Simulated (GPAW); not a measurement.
# A Na chain with one bond drawn out by 0.6 Å: converging a transmission, part 3 of 3

How do the numerical settings move the conductance of a Na chain with one bond drawn out by 0.6 Å?

GPAW 26.7.0; GPAW LCAO, PAW setups; Landauer transmission from Green's functions with principal layers (ASE), zero bias.

So far, transmission at the Fermi level (one spin): step 2 (the reference run) 0.958; step 10 (smearing 0.2 eV) 0.950; step 11 (smearing 0.4 eV) 0.941; step 14 (k-points along the lead 12, n lead 3, period 9.9 Å) 0.958; step 17 (energies [-2, 2, 0.2] eV) 0.958.

## 18. Energy step: de = 0.1 (continued)

Not self-consistent under bias; the bias window is split evenly. Current through one cell, from the zero-bias transmission against bias:

```
bias (V)  current through one cell, from the zero-bias transmission (μA)
   0.100                                                            7.42
   0.200                                                            14.8
   0.500                                                            36.9
   1.000                                                            73.1
   1.500                                                             106
   2.000                                                             127
```

The conductance equals that of the base run to 0.2 %.

## 19. Energy step: de = 0.025

run.py

```python
import json
import numpy as np
from ase import Atoms
from ase.transport.calculators import TransportCalculator
from gpaw import GPAW, FermiDirac
from gpaw.lcao.tools import get_lcao_hamiltonian
from scipy.linalg import eigh

# The junction with lead layers at both ends, along the third cell vector
device = Atoms(
    ['Na', 'Na', 'Na', 'Na', 'Na', 'Na', 'Na', 'Na', 'Na', 'Na', 'Na', 'Na'],
    positions=[
        [4.50000, 4.50000, 1.65000],
        [4.50000, 4.50000, 4.95000],
        [4.50000, 4.50000, 8.25000],
        [4.50000, 4.50000, 11.55000],
        [4.50000, 4.50000, 14.85000],
        [4.50000, 4.50000, 18.15000],
        [4.50000, 4.50000, 22.05000],
        [4.50000, 4.50000, 25.35000],
        [4.50000, 4.50000, 28.65000],
        [4.50000, 4.50000, 31.95000],
        [4.50000, 4.50000, 35.25000],
        [4.50000, 4.50000, 38.55000]],
    cell=[[9.0, 0.0, 0.0], [0.0, 9.0, 0.0], [0.0, 0.0, 40.2]],
    pbc=True)

# One principal layer of the lead: the first 4 atoms of the device
lead = Atoms(
    ['Na', 'Na', 'Na', 'Na'],
    positions=[
        [4.50000, 4.50000, 1.65000],
        [4.50000, 4.50000, 4.95000],
        [4.50000, 4.50000, 8.25000],
        [4.50000, 4.50000, 11.55000]],
    cell=[[9.0, 0.0, 0.0], [0.0, 9.0, 0.0], [0.0, 0.0, 13.2]],
    pbc=True)

settings = dict(mode='lcao', basis='dzp', xc='LDA', h=0.2,
                occupations=FermiDirac(0.1), maxiter=250,
                mixer=dict(beta=0.1, nmaxold=8, weight=100.0),
                convergence=dict(density=0.0001))
energies = np.arange(-2, 2 + 1e-9, 0.025)
eta = 0.0001
n1, n2 = 1, 1
# k and -k transmit alike, so half of the mesh across the current serves
mesh = [(i, j) for i in range(n1) for j in range(n2) if (i, j) <= (-i % n1, -j % n2)]
weights = np.array([1 if (i, j) == (-i % n1, -j % n2) else 2 for i, j in mesh]) / (n1 * n2)

# [... helper functions left out ...]
fermi_lead = ground_state(lead, (1, 1, 9), 'lead.txt')
fermi_device = ground_state(device, (1, 1, 2), 'device.txt')
# [... loop over the mesh left out, but for ...]
        # Shift the lead onto the potential of the device's first layer
        shift = ((H[:, 0, 0] - H0[:, 0, 0]) / S0[0, 0]).real.mean()
# [...]
kT = 8.617333e-5 * 200
bias = [0.1, 0.2, 0.5, 1.0, 1.5, 2.0]
# [... integrals and printing left out ...]
```

The run is started by

```bash
$ OMP_NUM_THREADS=1 OPENBLAS_NUM_THREADS=1 python run.py
```

The job ended after 62 s (1 thread of Arm Neoverse V2, shared host; peak memory 1.4 GiB).

The conductance equals that of the base run to 0.2 %.

## 20. Energy step: de = 0.0125

run.py: that of step 19 with these lines changed.

```diff
@@ -42,3 +42,3 @@
                 convergence=dict(density=0.0001))
-energies = np.arange(-2, 2 + 1e-9, 0.025)
+energies = np.arange(-2, 2 + 1e-9, 0.0125)
 eta = 0.0001
```

Elapsed: 69 s, on 1 thread; peak memory 1.4 GiB.

One spin. The transmission, zone mean by energy, zero at the Fermi level:

energy (eV), transmission, zone mean and a bar:
```
   -2.000       0.00 
   -1.900       0.00 
   -1.800       0.00 
   -1.700       0.00 
   -1.600       0.00 
   -1.500       0.00 
   -1.400       0.00 
   -1.300       0.00 
   -1.200       0.00 
   -1.100       0.00 
   -1.000       0.00 
   -0.900       0.00 
   -0.838       0.90 ##########
   -0.800       0.24 ###
   -0.700       0.70 ########
   -0.600       0.82 #########
   -0.500       0.87 ##########
   -0.400       0.90 ##########
   -0.300       0.93 ##########
   -0.200       0.94 ##########
   -0.100       0.95 ##########
    0.000       0.96 ###########
    0.100       0.96 ###########
    0.200       0.96 ###########
    0.300       0.96 ###########
    0.400       0.96 ###########
    0.500       0.96 ###########
    0.600       0.97 ###########
    0.700       0.97 ###########
    0.800       0.98 ###########
    0.900       0.98 ###########
    1.000       0.99 ###########
    1.100       0.99 ###########
    1.200       0.99 ###########
    1.300       0.99 ###########
    1.400       1.00 ###########
    1.500       1.00 ###########
    1.600       1.00 ###########
    1.700       1.00 ###########
    1.800       0.99 ###########
    1.900       2.52 ############################
    2.000       2.73 ##############################
```

The conductance equals that of the base run to 0.2 %.

## 21. Convergence in the energy step

This step: convergence of the conductance (GPAW 26.7.0).

The conductance stays at 0.957 G₀ for energy step from 0.0125 to 0.2 eV.

## 22. What came out

* conductance at the base settings: 0.958 G₀
* range over the k-points along the lead (2 to 30): 0.957 to 0.958 G₀
* range over the smearing (0.01 to 0.4 eV): 0.941 to 0.984 G₀
* range over the periods in a principal layer (3 to 5): 0.957 to 0.958 G₀
* range over the energy step (0.0125 to 0.2 eV): 0.957 to 0.958 G₀

In words: At the base settings the conductance, averaged at 200 K, is 0.958 G₀. In the k-points along the lead, no value tried moves the conductance by 3 %. The smearing of the SCF moves the conductance between 0.941 and 0.984 G₀; a narrow width also needs more k-points. In the periods in a principal layer, no value tried moves the conductance by 3 %. In the energy step, no value tried moves the conductance by 3 %. T is read at the junction's Fermi level after the lead is aligned to it, so the test of the lead's mesh is blind to a shift of the lead's own level, and the junction's own mesh wasn't varied. Over the ranges tried, the smearing moves it most, counted as a ratio. The geometry was built from estimated bond lengths and not relaxed, so the numbers describe this model structure. An evenly spaced straight chain is an idealisation: free chains tend to dimerise, zigzag or, where a band edge lies near the Fermi level, turn magnetic. The currents use the zero-bias T(E) throughout, which holds only while the bias is small against the distance to the nearest feature.

[Logs are printed without paths, hosts, clocks, repeated set-up lines and the standing remarks that a program may print on its own settings, such as how far it seeks lower states.]

[Hosts, paths, dates, database ids (printed as entryN), source tags and the programs' standing remarks are cut or masked in the printed files.]
